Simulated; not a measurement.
# Debugging a many-body input for YAs (honeycomb monolayer)

What is wrong with this input for YAs (honeycomb monolayer)?

Calculated with an electronic-structure code; G0W0 on PBE, plane waves, PAW.

**1. The starting structure**

The cell holds 2 atoms: 1 Y and 1 As. Cell: a = 4.699 Å, b = 4.699 Å, c = 23.200 Å, α = 90.0°, β = 90.0°, γ = 120.0°. Vacuum lies along c.

Coordinates:

```cif
data_structure
_symmetry_space_group_name_H-M 'P 1'
_symmetry_Int_Tables_number 1
_cell_length_a 4.6985
_cell_length_b 4.6985
_cell_length_c 23.2000
_cell_angle_alpha 90.000
_cell_angle_beta 90.000
_cell_angle_gamma 120.000
_cell_volume 443.55
loop_
_atom_site_label
_atom_site_type_symbol
_atom_site_fract_x
_atom_site_fract_y
_atom_site_fract_z
_atom_site_occupancy
Y1 Y 0.33333 0.66667 0.49997 1
As2 As 0.66667 0.33333 0.50003 1
```

The structure was relaxed with PBE. The runs that relaxed it are not among those shown. The default PAW set here is soft_2. Its files were made with PBE. The Coulomb interaction is cut off across the vacuum.

**2. First try**

Input file input.yaml:

```yaml
crystal:
  lattice:
    - [4.6985374882, 0.0, 0.0]
    - [-2.3492687441, 4.0690528254, 0.0]
    - [0.0, 0.0, 23.2]
  atoms:
    - { symbol: "Y", position: [0.3333333333, 0.6666666667, 0.4999703186] }
    - { symbol: As, position: [0.6666666667, 0.3333333333, 0.5000296814] }
  periodic: [true, true, false]
kpoints:
  mp_grid: { grid: [3, 3, 1] }
hamiltonian:
  xc: pbe
scf:
  occupations: { method: fixed }
gw:
  n_empty_bands: 4
  ecut_chi: 60
  qp_bands: [v1, c9]
  qp_kpoints: band_edges
  screening: { model: contour_deformation }
```

Command:

```
$ dft run input.yaml --threads 8 --pin off --max-ram 13824MiB --backend cpu --events-out ev --progress --plain --runs-dir out
```

Numbers of over 12 decimals in the logs are rounded to 6 here.

What it wrote:

```text
Error: invalid value for `gw.qp_bands`: [v1, c9] must end among the 17 bands that are solved (gw.n_empty_bands), of which c4 is the highest
```

Elapsed: 0.06 s, on 8 threads of Arm Neoverse V1, shared host; peak memory 0.096 GiB.

**Diagnosis.**

The program refused the input before any cycle.

The program's message: “Error: invalid value for `gw.qp_bands`: [v1, c9] must end among the 17 bands that are solved (gw.n_empty_bands), of which c4 is the highest”

The fault: window above the summed bands. Levels can be corrected only among the bands that are solved.

**3. A better input**

G0W0 replaces the xc potential by the self-energy, built once from these orbitals. Only a window of levels is corrected, while the sums run over the empty bands that the input names.

input.yaml: that of step 2 with these lines changed.

```diff
@@ -16,5 +16,5 @@
 gw:
-  n_empty_bands: 4
-  ecut_chi: 60
-  qp_bands: [v1, c9]
+  n_empty_bands: 274
+  ecut_chi: 42.0
+  qp_bands: [v2, c2]
   qp_kpoints: band_edges
```

What it wrote:

```text
[...]
Crystal: 2 atoms, lattice volume = 443.551 Å³
Basis set: ecut = 420 eV, 8675 PW (Γ)
Bands: 17, of which v1, the nominal top of the filled ones, is band 13 counted from 1 (12 counted from 0)
Symmetry: 6 space group operations
[...]
k-points: 3 of 9 (time reversal used)
[...]
SCF iter   1: F=—  HF=-8705.593686 eV  |F-HF|=—  |Δ(HF+E_count)|=         —  Δρ=1.03e-3  dr2=5.47e-3  ethr=1.77e-3  ⟨swp⟩=5.7  Hψ=256  notcnv=0  defer=6
[...]
SCF iter   6: F=-8705.593652 eV  HF=-8705.593652 eV  |F-HF|=6.47e-8  |Δ(HF+E_count)|=   2.15e-7  Δρ=1.96e-6  dr2=1.81e-8  ethr=3.85e-10  ⟨swp⟩=9.0  Hψ=262  notcnv=0
SCF 1 converged in 6 iterations: F = -8705.593652 eV  dr2 = 1.81e-8
[...]
NSCF: frozen V_eff on 3 k-points
G₀W₀ screening: q 1/3
[... further progress lines ...]
[...]
SCF converged after 6 iterations
Free energy (F): -8705.593652 eV
[...]
ik  band        ε_KS         Σx   Σc(E_QP)       V_xc       Z   E_QP_lin       E_QP  E_QP is
     0    12     -5.5276   -15.8060     1.8441   -13.3796  0.6999    -6.1264    -6.1099  root
     0    13     -4.7372   -12.1395     1.3500    -9.8917  0.7366    -5.6654    -5.6351  root
     0    14     -2.8243    -3.7743    -3.2027    -7.6319  0.7607    -2.1535    -2.1695  root
     0    15     -1.5033    -7.8074    -4.6307   -13.5671  0.6926    -0.2901    -0.3742  root
     1    12     -4.8491   -12.8273     1.2002   -10.8445  0.7246    -5.6549    -5.6316  root
     1    13     -4.8256   -15.8946     1.5652   -13.7490  0.7229    -5.4178    -5.4060  root
     1    14     -2.2473    -4.8299    -3.9271    -9.6052  0.7272    -1.3623    -1.3991  root
     1    15     -1.7314    -7.5846    -4.3697   -13.0694  0.7037    -0.5417    -0.6164  root
     2    12     -4.8670   -14.4527     1.6935   -11.9278  0.7335    -5.7242    -5.6983  root
     2    13     -4.8406   -13.2245     1.1683   -11.3172  0.7208    -5.6001    -5.5795  root
     2    14     -2.4643    -8.7910    -3.3142   -13.2353  0.7364    -1.2876    -1.3342  root
     2    15     -2.4011    -6.5930    -3.6665   -11.2512  0.7317    -1.3693    -1.4093  root
[key lines of the parts left out:]
Fermi energy:    -4.737212 eV
```

Wall time 21 s (8 threads); peak memory 2.3 GiB.

This step gave:

| Item | Value |
| --- | --- |
| bands summed | 287 |
| plane waves in the screening matrix | 295 |
| q-points in the mesh | 9 |
| G0W0 gap on the mesh | 3.237 eV |
| k of the valence top | 0, 0.3333, 0 |
| k of the conduction bottom | 0, 0, 0 |
| starting gap on the mesh | 1.913 eV |
| Z at the valence top | 0.7229 |
| Z at the conduction bottom | 0.7607 |
| least direct G0W0 gap on the computed points | 3.466 eV |

The gap on the mesh goes from 1.91 eV to 3.24 eV, a correction of +1.32 eV, though a band edge has moved to another state.

**4. Outcome**

```
first try  : refused after 0.06 s
better run : G0W0 gap on the mesh 3.24 eV (3×3×1 mesh, 274 empty bands, screening to 42 eV)
```

In words: The second run differs in: empty bands, screening cutoff (eV) and levels asked. Bands and cutoff are finite, so the gap is not at the basis limit. The miss can reach some tenths of an eV and take either sign; the mesh is an error of its own. The mesh in the plane is coarse for a sheet; gap and any exciton binding can still move on denser ones. The many-body steps are scalar-relativistic: spin-orbit coupling is not in them.

[Paths, hosts, dates, memory and timing lines, banners, echoed tables and standing remarks are left out of the program output.]

[Logs are printed without paths, hosts, clocks, repeated set-up lines and the standing remarks that a program may print on its own settings, such as how far it seeks lower states.]

[Runs of the session that timed out or met a known fault of the program may be left out.]

[Cells called generated may have been cut or substituted from an entry of the Crystallography Open Database or the Materials Project.]

[Hosts, paths, dates, database ids (printed as entryN), source tags and the programs' standing remarks are cut or masked in the printed files.]
